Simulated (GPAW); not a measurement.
# Core-hole calculation of the O K edge in TaO2 (P4_2/mnm)

Aim: the near-edge shape at the O K edge of TaO2 (P4_2/mnm), and what the core hole does to it.

Program: GPAW 26.7.0. Level of theory: X-ray absorption from dipole matrix elements to empty bands, plane-wave PAW LDA, without spin-orbit coupling. Results are calculated unless marked as measured.

**1. Starting point**

Symmetry: P4_2/mnm, No. 136, tetragonal system. Conventional cell: a = 5.007 Å, b = 5.007 Å, c = 2.876 Å, α = 90.00°, β = 90.00°, γ = 90.00°. Ta has 6 O at 2.02 to 2.09 Å nearest. O has 3 Ta at 2.02 to 2.09 Å nearest. Farther neighbours and most contacts between anions are not listed.

Structure file:

```xyz
6
Lattice="5.0071 0.0000 0.0000 0.0000 5.0071 0.0000 0.0000 0.0000 2.8761" Properties=species:S:1:pos:R:3 pbc="T T T"
Ta    2.5036    2.5036    0.0000
Ta    0.0000    0.0000    1.4381
O     3.9320    3.9320    0.0000
O     1.0752    1.0752    0.0000
O     1.4284    3.5787    1.4381
O     3.5787    1.4284    1.4381
```

**2. The field without a hole**

The ground state comes first: it tells whether the system has a gap, which decides how the excited electron is treated.

The input, scf.py:

```python
import numpy as np
from ase import Atoms
from ase.parallel import parprint, paropen
from gpaw import GPAW, PW, FermiDirac, Mixer, MixerDif, setup_paths
from gpaw.test import gen
setup_paths.insert(0, '.')
gen('O', name='nch1s', xcname='LDA', corehole=(1, 0, 0), write_xml=True)
from gpaw.mpi import world
world.barrier()

atoms = Atoms('Ta2O4',
    cell=[[5.007146, 0, 0],
     [0, 5.007146, 0],
     [0, 0, 2.876101]],
    scaled_positions=[[0.5, 0.5, 0],
     [0, 0, 0.5],
     [0.785276, 0.785276, 0],
     [0.214724, 0.214724, 0],
     [0.285276, 0.714724, 0.5],
     [0.714724, 0.285276, 0.5]],
    pbc=True)
atoms.calc = calc = GPAW(legacy_gpaw=True, mode=PW(500), xc='LDA', setups={2: 'nch1s'},
    kpts={'size': (5, 5, 9), 'gamma': True}, occupations=FermiDirac(0.05),
    charge=0, mixer=Mixer(0.1, 5, 50), maxiter=150,
    convergence={'density': 0.0001}, txt='scf.txt')
energy = atoms.get_potential_energy() + calc.get_reference_energy()
ef = calc.get_fermi_level()
out = dict(energy=energy, fermi=ef, forces=atoms.get_forces().tolist())
parprint(f'all-electron energy {energy:.4f} eV, Fermi level {ef:.4f} eV')
ev = np.array([[calc.get_eigenvalues(k, s) for k in range(len(calc.get_ibz_k_points()))] for s in range(calc.get_number_of_spins())])
out['homo'], out['lumo'], out['counts'] = ev[ev < ef].max(), ev[ev > ef].min(), sorted(set((ev < ef).sum((0, 2)).tolist()))
out['filled'] = (ev[:, 0] < ef).sum(1).tolist()
import json
with paropen('out.json', 'w') as f:
    json.dump(out, f)
```

Command:

```
$ OMP_NUM_THREADS=1 mpirun -n 4 gpaw python scf.py
```

Numbers of over 12 decimals in the logs are rounded to 6 here.

Log:

```text
Input parameters:
  convergence: {density: 0.0001}
  kpts: {gamma: True,
         size: (5, 5, 9)}
  maxiter: 150
  mixer: {backend: pulay,
          beta: 0.1,
          method: separate,
          nmaxold: 5,
          weight: 50}
  mode: {ecut: 500.0,
         name: pw}
  occupations: {fixmagmom: False,
                name: fermi-dirac,
                width: 0.05}
  setups: {2: nch1s}

Initialize ...

[... PAW data sets ...]

Reference energy: -855956.271437  # eV

Spin-paired calculation

[... convergence settings ...]
Symmetries present (total): 4
  [... symmetry matrices ...]

225 k-points: 5 x 5 x 9 Monkhorst-Pack grid
45 k-points in the irreducible part of the Brillouin zone
       k-points in crystal coordinates                weights
   0:     0.00000000    0.00000000    0.00000000          1/225
   1:     0.00000000    0.00000000    0.11111111          2/225
   2:     0.00000000    0.00000000    0.22222222          2/225
   3:     0.00000000    0.00000000    0.33333333          2/225
   4:     0.00000000    0.00000000    0.44444444          2/225
   5:     0.20000000   -0.20000000    0.00000000          2/225
   6:     0.20000000   -0.20000000    0.11111111          4/225
   7:     0.20000000   -0.20000000    0.22222222          4/225
   8:     0.20000000   -0.20000000    0.33333333          4/225
   9:     0.20000000   -0.20000000    0.44444444          4/225
          ...
  44:     0.40000000    0.40000000    0.44444444          4/225

Wave functions: Plane wave expansion
  Cutoff energy: 500.000 eV
  Number of coefficients (min, max): 1815, 1851
  Pulay-stress correction: 0.000000 eV/Ang^3 (de/decut=0.000000)
  Using FFTW library
  Wavefunction extrapolation:
    Improved wavefunction reuse through dual PAW basis

Occupation numbers: Fermi-Dirac:
  width: 0.0500  # eV

Eigensolver
   Davidson(niter=2)

Densities:
  Coarse grid: 27*27*15 grid
  Fine grid: 54*54*30 grid
  Total Charge: 0.000000

Density mixing:
  Method: separate
  Backend: pulay
  Linear mixing parameter: 0.1
  old densities: 5
  Width of damping distribution: 1.1
  Damping of long wavelength oscillations: 50

[... Hamiltonian set-up ...]
Number of atoms: 6
Number of atomic orbitals: 42
Number of bands in calculation: 34
Number of valence electrons: 50
Bands to converge: occupied

... initialized

Initializing position-dependent things.

Density initialized from atomic densities
Creating initial wave functions:
  34 bands from LCAO basis set

Positions:
   0 Ta     2.503573    2.503573    0.000000    ( 0.0000,  0.0000,  0.0000)
   1 Ta     0.000000    0.000000    1.438050    ( 0.0000,  0.0000,  0.0000)
   2 O      3.931992    3.931992    0.000000    ( 0.0000,  0.0000,  0.0000)
   3 O      1.075154    1.075154    0.000000    ( 0.0000,  0.0000,  0.0000)
   4 O      1.428419    3.578727    1.438050    ( 0.0000,  0.0000,  0.0000)
   5 O      3.578727    1.428419    1.438050    ( 0.0000,  0.0000,  0.0000)

Unit cell:
           periodic     x           y           z      points  spacing
  1. axis:    yes    5.007146    0.000000    0.000000    27     0.1854
  2. axis:    yes    0.000000    5.007146    0.000000    27     0.1854
  3. axis:    yes    0.000000    0.000000    2.876101    15     0.1917

  Lengths:   5.007146   5.007146   2.876101
  Angles:   90.000000  90.000000  90.000000

Effective grid spacing dv^(1/3) = 0.1875

iter:   1   -66.152085
iter:   2   -62.894196   -0.91  -0.94
iter:   3   -60.192257   -0.40  -1.06
iter:   4   -60.331022   -1.78  -1.44
iter:   5   -60.093778   -1.68  -1.44
iter:   6   -60.124430   -1.98  -2.40
iter:   7   -60.096908   -2.25  -2.14
iter:   8   -60.089151   -3.11  -2.37
iter:   9   -60.088323c  -4.72  -2.86
iter:  10   -60.088323c  -3.81  -3.07
iter:  11   -60.088009c  -4.60  -3.18
iter:  12   -60.087993c  -6.36  -3.66
iter:  13   -60.087992c  -6.22  -3.99
iter:  14   -60.087992c  -7.94c -4.43c

Converged after 14 iterations.

Dipole moment: (0.000000, 0.000000, -0.000000) |e|*Ang

Energy contributions relative to reference atoms: (reference = -855956.271437)

Kinetic:        +24.285986
Potential:      -33.681346
External:        +0.000000
XC:             -50.451955
Entropy (-ST):   -0.023948
Local:           -0.228702
SIC:             +0.000000
--------------------------
Free energy:    -60.099966
Extrapolated:   -60.087992

Showing only first 2 kpts
 Kpt  Band  Eigenvalues  Occupancy
  0    23      5.72379    2.00000
  0    24      6.98693    2.00000
  0    25      7.36807    2.00000
  0    26      9.13623    0.00193

  1    23      5.66665    2.00000
  1    24      7.48192    2.00000
  1    25      7.81224    2.00000
  1    26      9.10740    0.00343

Fermi level: 8.78900

No gap
No difference between direct/indirect transitions

Forces in eV/Ang:
  0 Ta   -0.00000   -0.00000    0.00000
  1 Ta    0.00000    0.00000    0.00000
  2 O     0.29514    0.29514    0.00000
  3 O    -0.29514   -0.29514    0.00000
  4 O     0.30592   -0.30592    0.00000
  5 O    -0.30592    0.30592    0.00000
Scalar-relativistic atomic LDA calculation for O (Oxygen, Z=8)
Core hole in 1s state (1s occupation: 2.0)
300 radial gridpoints.
|------------------------------------------------|
|------------------------------------------------|
[... the atom generator's iteration count ...]

Energy contributions:
-------------------------
Kinetic:      +74.266897
XC:            -7.772280
Potential:   -141.018865
-------------------------
Total:        -74.524248

state      eigenvalue         ekin         rmax
-----------------------------------------------
1s^2.0 :   -18.772897    28.821965        0.130
2s^2.0 :    -0.872866     3.204810        0.874
2p^4.0 :    -0.337925     2.553337        0.813
-----------------------------------------------
(units: Bohr and Hartree)

Generating PAW setup
Kinetic energy of the core from tauc = 57.689706
Cutoffs:
rc(s)=1.300
rc(p)=1.130
rc(d)=1.170
rc(vbar)=1.300
rc(comp)=1.260
rc(nct)=1.300

Kinetic energy of the core states: 57.643930
Charge: 0.0
Core electrons: 2.0
Valence electrons: 6.0
Pseudo-core charge: 0.000776
Shape function alpha=6.299
Pseudo-electron charge 5.666261
state    eigenvalue         norm
--------------------------------
2s(2) :    -0.872866     1.079797
*s    :     0.127134
2p(4) :    -0.337925     0.876472
*p    :     0.662075
*d    :     0.000000
--------------------------------

Diagonalizing with gridspacing h=0.050

state   all-electron     PAW
-------------------------------
2s:      -0.872866    -0.873954
2p:      -0.337925    -0.341740
*d:                    0.050276
*f:                    0.077289
-------------------------------
all-electron energy -856016.3594 eV, Fermi level 8.7890 eV
```

Elapsed: 14 s, on 4 MPI ranks of Arm Neoverse V2, shared host; peak memory 0.21 GiB.

The mesh shows no gap, so the system is treated as a metal and the core electron is put at the Fermi level (neutral cell).

**3. Spectrum without a core hole, O atom 3**

This cheap baseline ignores the attraction of the hole: it shows the absorber's empty states as they are in the ground state. The data set with a hole of occupation 0 only carries the core orbital.

The absorber has 1 Ta at 2.02 Å and 2 Ta at 2.09 Å (distorted trigonal planar, site symmetry m2m).

The input, xas.py:

```python
import numpy as np
from ase import Atoms
from ase.parallel import parprint, paropen
from gpaw import GPAW, PW, FermiDirac, Mixer, MixerDif, setup_paths
from gpaw.test import gen
setup_paths.insert(0, '.')
gen('O', name='nch1s', xcname='LDA', corehole=(1, 0, 0), write_xml=True)
from gpaw.mpi import world
world.barrier()

atoms = Atoms('Ta2O4',
    cell=[[5.007146, 0, 0],
     [0, 5.007146, 0],
     [0, 0, 2.876101]],
    scaled_positions=[[0.5, 0.5, 0],
     [0, 0, 0.5],
     [0.785276, 0.785276, 0],
     [0.214724, 0.214724, 0],
     [0.285276, 0.714724, 0.5],
     [0.714724, 0.285276, 0.5]],
    pbc=True)
atoms.calc = calc = GPAW(legacy_gpaw=True, mode=PW(500), xc='LDA', setups={2: 'nch1s'},
    kpts={'size': (7, 7, 12), 'gamma': True}, occupations=FermiDirac(0.1),
    charge=0, mixer=Mixer(0.1, 5, 50), maxiter=150,
    convergence={'density': 0.0001}, txt='scf.txt')
energy = atoms.get_potential_energy() + calc.get_reference_energy()
ef = calc.get_fermi_level()
out = dict(energy=energy, fermi=ef, forces=atoms.get_forces().tolist())
parprint(f'all-electron energy {energy:.4f} eV, Fermi level {ef:.4f} eV')
ev = np.array([[calc.get_eigenvalues(k, s) for k in range(len(calc.get_ibz_k_points()))] for s in range(calc.get_number_of_spins())])
out['homo'], out['lumo'], out['counts'] = ev[ev < ef].max(), ev[ev > ef].min(), sorted(set((ev < ef).sum((0, 2)).tolist()))
out['filled'] = (ev[:, 0] < ef).sum(1).tolist()

from ase.units import Ha
from gpaw.xas import dipole_matrix_elements
nb = int(calc.get_number_of_electrons() / 2) + 56
top, nb = nb, nb + 8 + nb // 12
nscf = calc.fixed_density(kpts={'size': (6, 6, 11), 'gamma': True}, nbands=nb,
    convergence={'bands': top, 'eigenstates': 1e-5}, maxiter=60, txt='nscf.txt')
cell = atoms.cell.array
ops = [cell.T @ U.T @ np.linalg.inv(cell.T) for U in nscf.wfs.kd.symmetry.op_scc]
E = np.arange(-25, 34, 0.1)
fwhm = np.interp(E, [4, 25], [0.9, 3.5])
Y, X, zero, highest = 0, 0, 1e9, 1e9
for spin in range(nscf.get_number_of_spins()):
    wfs = nscf.wfs
    A = dipole_matrix_elements(wfs.setups[2])
    eps = np.zeros((wfs.kd.nibzkpts, nb))
    d = np.zeros((3, A.shape[1], wfs.kd.nibzkpts, nb), complex)
    for kpt in wfs.kpt_u:
        if kpt.s == spin and 2 in kpt.P_ani:
            eps[kpt.k] = kpt.eps_n * Ha
            d[:, :, kpt.k] = (kpt.weight * wfs.nspins / 2) ** 0.5 * np.inner(A, kpt.P_ani[2])
    world.sum(eps)
    world.sum(d)
    T = np.einsum('amkn,bmkn->abkn', d, d.conj()).real
    T = sum(np.einsum('ai,ijkn,bj->abkn', R, T, R) for R in ops) / len(ops)
    empty = eps > ef
    zero, highest = min(zero, eps[empty].min()), min(highest, eps[:, top - 1].min())
    lines = [(eps, T, empty)] if spin == 0 else lines + [(eps, T, empty)]
for eps, T, empty in lines:
    f = np.einsum('aakn->akn', T).reshape(3, -1)
    x = eps.ravel() - zero
    w = np.interp(x, E, fwhm) / 2.35482
    g = np.exp(-0.5 * ((E[:, None] - x) / w) ** 2) / (w * (2 * np.pi) ** 0.5)
    Y = Y + (f * empty.ravel()) @ g.T
    X = X + (f * ~empty.ravel()) @ g.T
out.update(E=E.round(2).tolist(), xas=Y.tolist(), xes=X.tolist(), zero=zero, valid=highest - zero, nk=len(eps), nb=nb)
for i in range(0, len(E), 10):
    parprint(f'{E[i]:7.2f}', *(f'{v:10.3e}' for v in Y[:, i]))
import json
with paropen('out.json', 'w') as f:
    json.dump(out, f)
```

Command:

```
$ OMP_NUM_THREADS=1 mpirun -n 4 gpaw python xas.py
```

Log:

```text
Input parameters:
  convergence: {density: 0.0001}
  kpts: {gamma: True,
         size: (7, 7, 12)}
  maxiter: 150
  mixer: {backend: pulay,
          beta: 0.1,
          method: separate,
          nmaxold: 5,
          weight: 50}
  mode: {ecut: 500.0,
         name: pw}
  occupations: {fixmagmom: False,
                name: fermi-dirac,
                width: 0.1}
  setups: {2: nch1s}

Initialize ...

[...]
*p    :     0.662075
*d    :     0.000000
--------------------------------

Diagonalizing with gridspacing h=0.050

state   all-electron     PAW
-------------------------------
2s:      -0.872866    -0.873954
2p:      -0.337925    -0.341740
*d:                    0.050276
*f:                    0.077289
-------------------------------
all-electron energy -856016.3673 eV, Fermi level 8.7189 eV
[...]
32.00  1.009e-04  1.009e-04  9.811e-05
  33.00  1.171e-04  1.171e-04  1.096e-04
[key lines of the parts left out:]
Converged after 16 iterations.
Dipole moment: (0.000000, 0.000000, -0.000000) |e|*Ang
Free energy:    -60.135067
Fermi level: 8.71891
```

It took 76 s on 4 MPI ranks; peak memory 0.38 GiB; 5.1 min of CPU time.

The O K spectrum, O atom 3, no core hole (energy from the lowest empty level; intensity scaled to a mean of 1 over the first 20 eV; polarised curves are means over the symmetry-equivalent atoms):

```
E (eV)  isotropic  ε ⊥ c  ε ∥ c
  -2.0       0.00   0.00   0.00
  -1.5       0.00   0.00   0.00
  -1.0       0.00   0.01   0.00
  -0.5       0.10   0.10   0.09
   0.0       0.44   0.46   0.40
   0.5       0.71   0.74   0.65
   1.0       0.88   0.93   0.79
   1.5       1.25   1.46   0.85
   2.0       1.51   1.89   0.75
   2.5       1.34   1.66   0.69
   3.0       0.79   0.98   0.42
   3.5       0.50   0.50   0.50
   4.0       0.60   0.37   1.06
   4.5       0.80   0.47   1.44
   5.0       1.19   0.66   2.24
   5.5       1.52   0.82   2.92
   6.0       1.46   0.93   2.51
   6.5       1.33   1.15   1.70
   7.0       1.48   1.54   1.36
   7.5       1.71   1.92   1.28
   8.0       1.74   2.02   1.19
   8.5       1.60   1.89   1.02
   9.0       1.47   1.76   0.87
   9.5       1.38   1.69   0.76
  10.0       1.36   1.68   0.72
  10.5       1.43   1.73   0.83
  11.0       1.52   1.70   1.15
  11.5       1.52   1.51   1.55
  12.0       1.41   1.21   1.81
  12.5       1.23   0.94   1.82
  13.0       1.05   0.78   1.60
  13.5       0.88   0.69   1.26
  14.0       0.73   0.63   0.94
  14.5       0.61   0.56   0.69
  15.0       0.50   0.48   0.53
  15.5       0.42   0.41   0.44
  16.0       0.36   0.36   0.37
  16.5       0.33   0.33   0.34
  17.0       0.33   0.34   0.32
  17.5       0.35   0.36   0.33
  18.0       0.40   0.41   0.37
  18.5       0.47   0.48   0.45
  19.0       0.55   0.55   0.54
  19.5       0.61   0.60   0.63
  20.0       0.66   0.64   0.69
  20.5       0.67   0.64   0.71
  21.0       0.65   0.63   0.68
  21.5       0.61   0.61   0.61
  22.0       0.56   0.58   0.52
  22.5       0.51   0.55   0.42
  23.0       0.47   0.53   0.35
  23.5       0.44   0.51   0.29
  24.0       0.42   0.50   0.27
  24.5       0.41   0.48   0.26
  25.0       0.40   0.47   0.28
  25.5       0.41   0.45   0.31
  26.0       0.42   0.45   0.36
  26.5       0.45   0.47   0.42
  27.0       0.50   0.50   0.49
  27.5       0.55   0.55   0.57
  28.0       0.61   0.60   0.64
  28.5       0.67   0.64   0.71
  29.0       0.72   0.69   0.78
  29.5       0.76   0.73   0.83
  30.0       0.81   0.77   0.87
  30.5       0.86   0.83   0.92
  31.0       0.93   0.91   0.97
  31.5       1.01   1.01   1.02
  32.0       1.11   1.12   1.09
```

Main maxima below 24 eV (height): 2.1 eV (1.52), 5.7 eV (1.54), 7.8 eV (1.76), 11.3 eV (1.54) and 20.4 eV (0.67). A K edge sees empty p states; the first features are O p mixed into the empty d states of the Ta neighbours, and the broad ones above probably into the cations' higher empty bands.

The same matrix elements for filled bands give the O K emission of O atom 3 (ground-state approximation; energy from the lowest empty level, largest value 1):

```
E (eV)  emission
-24.00      0.00
-23.25      0.00
-22.50      0.00
-21.75      0.00
-21.00      0.00
-20.25      0.00
-19.50      0.00
-18.75      0.00
-18.00      0.00
-17.25      0.00
-16.50      0.00
-15.75      0.00
-15.00      0.00
-14.25      0.00
-13.50      0.00
-12.75      0.00
-12.00      0.00
-11.25      0.00
-10.50      0.00
 -9.75      0.00
 -9.00      0.08
 -8.25      0.42
 -7.50      0.59
 -6.75      0.60
 -6.00      0.70
 -5.25      0.95
 -4.50      1.00
 -3.75      0.68
 -3.00      0.11
 -2.25      0.00
 -1.50      0.02
 -0.75      0.05
  0.00      0.03
  0.75      0.00
  1.50      0.00
  2.25      0.00
  3.00      0.00
```

Emission maxima: -4.6 eV (1.00).

**4. Supercell without a hole, the energy reference**

The photon energy needs a difference of total energies, so the cell and mesh of the coming hole run are first run without a hole.

Edit scf.py of step 2 so:

```diff
@@ -10,15 +10,33 @@
 
-atoms = Atoms('Ta2O4',
-    cell=[[5.007146, 0, 0],
-     [0, 5.007146, 0],
-     [0, 0, 2.876101]],
-    scaled_positions=[[0.5, 0.5, 0],
-     [0, 0, 0.5],
-     [0.785276, 0.785276, 0],
-     [0.214724, 0.214724, 0],
-     [0.285276, 0.714724, 0.5],
-     [0.714724, 0.285276, 0.5]],
+atoms = Atoms('Ta8O16',
+    cell=[[-5.007146, 5.007146, 0],
+     [-5.007146, -5.007146, 0],
+     [5.007146, 0, 5.752202]],
+    scaled_positions=[[0, 0.5, 0],
+     [0.5, 0, 0],
+     [0.25, 0.75, 0.5],
+     [0.75, 0.25, 0.5],
+     [0.125, 0.125, 0.25],
+     [0.625, 0.625, 0.25],
+     [0.375, 0.375, 0.75],
+     [0.875, 0.875, 0.75],
+     [0, 0.214724, 0],
+     [0.5, 0.714724, 0],
+     [0.25, 0.464724, 0.5],
+     [0.75, 0.964724, 0.5],
+     [0, 0.785276, 0],
+     [0.5, 0.285276, 0],
+     [0.25, 0.035276, 0.5],
+     [0.75, 0.535276, 0.5],
+     [0.339724, 0.625, 0.25],
+     [0.839724, 0.125, 0.25],
+     [0.589724, 0.875, 0.75],
+     [0.089724, 0.375, 0.75],
+     [0.910276, 0.625, 0.25],
+     [0.410276, 0.125, 0.25],
+     [0.160276, 0.875, 0.75],
+     [0.660276, 0.375, 0.75]],
     pbc=True)
-atoms.calc = calc = GPAW(legacy_gpaw=True, mode=PW(500), xc='LDA', setups={2: 'nch1s'},
-    kpts={'size': (5, 5, 9), 'gamma': True}, occupations=FermiDirac(0.05),
+atoms.calc = calc = GPAW(legacy_gpaw=True, mode=PW(500), xc='LDA', setups={8: 'nch1s'},
+    kpts={'size': (4, 4, 4), 'gamma': True}, occupations=FermiDirac(0.1),
     charge=0, mixer=Mixer(0.1, 5, 50), maxiter=150,
```

Command:

```
$ OMP_NUM_THREADS=1 mpirun -n 4 gpaw python scf.py
```

Log:

```text
Input parameters:
  convergence: {density: 0.0001}
  kpts: {gamma: True,
         size: (4, 4, 4)}
  maxiter: 150
  mixer: {backend: pulay,
          beta: 0.1,
          method: separate,
          nmaxold: 5,
          weight: 50}
  mode: {ecut: 500.0,
         name: pw}
  occupations: {fixmagmom: False,
                name: fermi-dirac,
                width: 0.1}
  setups: {8: nch1s}

Initialize ...

[...]
2s(2) :    -0.872866     1.079797
*s    :     0.127134
2p(4) :    -0.337925     0.876472
*p    :     0.662075
*d    :     0.000000
--------------------------------

Diagonalizing with gridspacing h=0.050

state   all-electron     PAW
-------------------------------
2s:      -0.872866    -0.873954
2p:      -0.337925    -0.341740
*d:                    0.050276
*f:                    0.077289
-------------------------------
all-electron energy -3424065.4423 eV, Fermi level 8.7232 eV
[key lines of the parts left out:]
Converged after 21 iterations.
Dipole moment: (-0.000002, -0.000002, -0.000000) |e|*Ang
Free energy:   -240.522057
Fermi level: 8.72316
```

The job ended after 3.5 min (4 MPI ranks; peak memory 0.53 GiB).

Reference energy: -3424065.442 eV with the cores included.

[end of part 1 of 3]

[Banner, clock and machine lines of the logs are left out without a mark of their own.]

[Logs are printed without paths, hosts, clocks, repeated set-up lines and the standing remarks that a program may print on its own settings, such as how far it seeks lower states.]

[Hosts, paths, dates, database ids (printed as entryN), source tags and the programs' standing remarks are cut or masked in the printed files.]

[Lists of maxima count a maximum above −3 eV only where it reaches 4 % of the highest in the window and stands out from its surroundings by 2 % of it (1.5 % where it reaches 55 %); shoulders and weaker maxima are passed over, and of the rest the first, up to two pre-edge ones and the few strongest are named.]
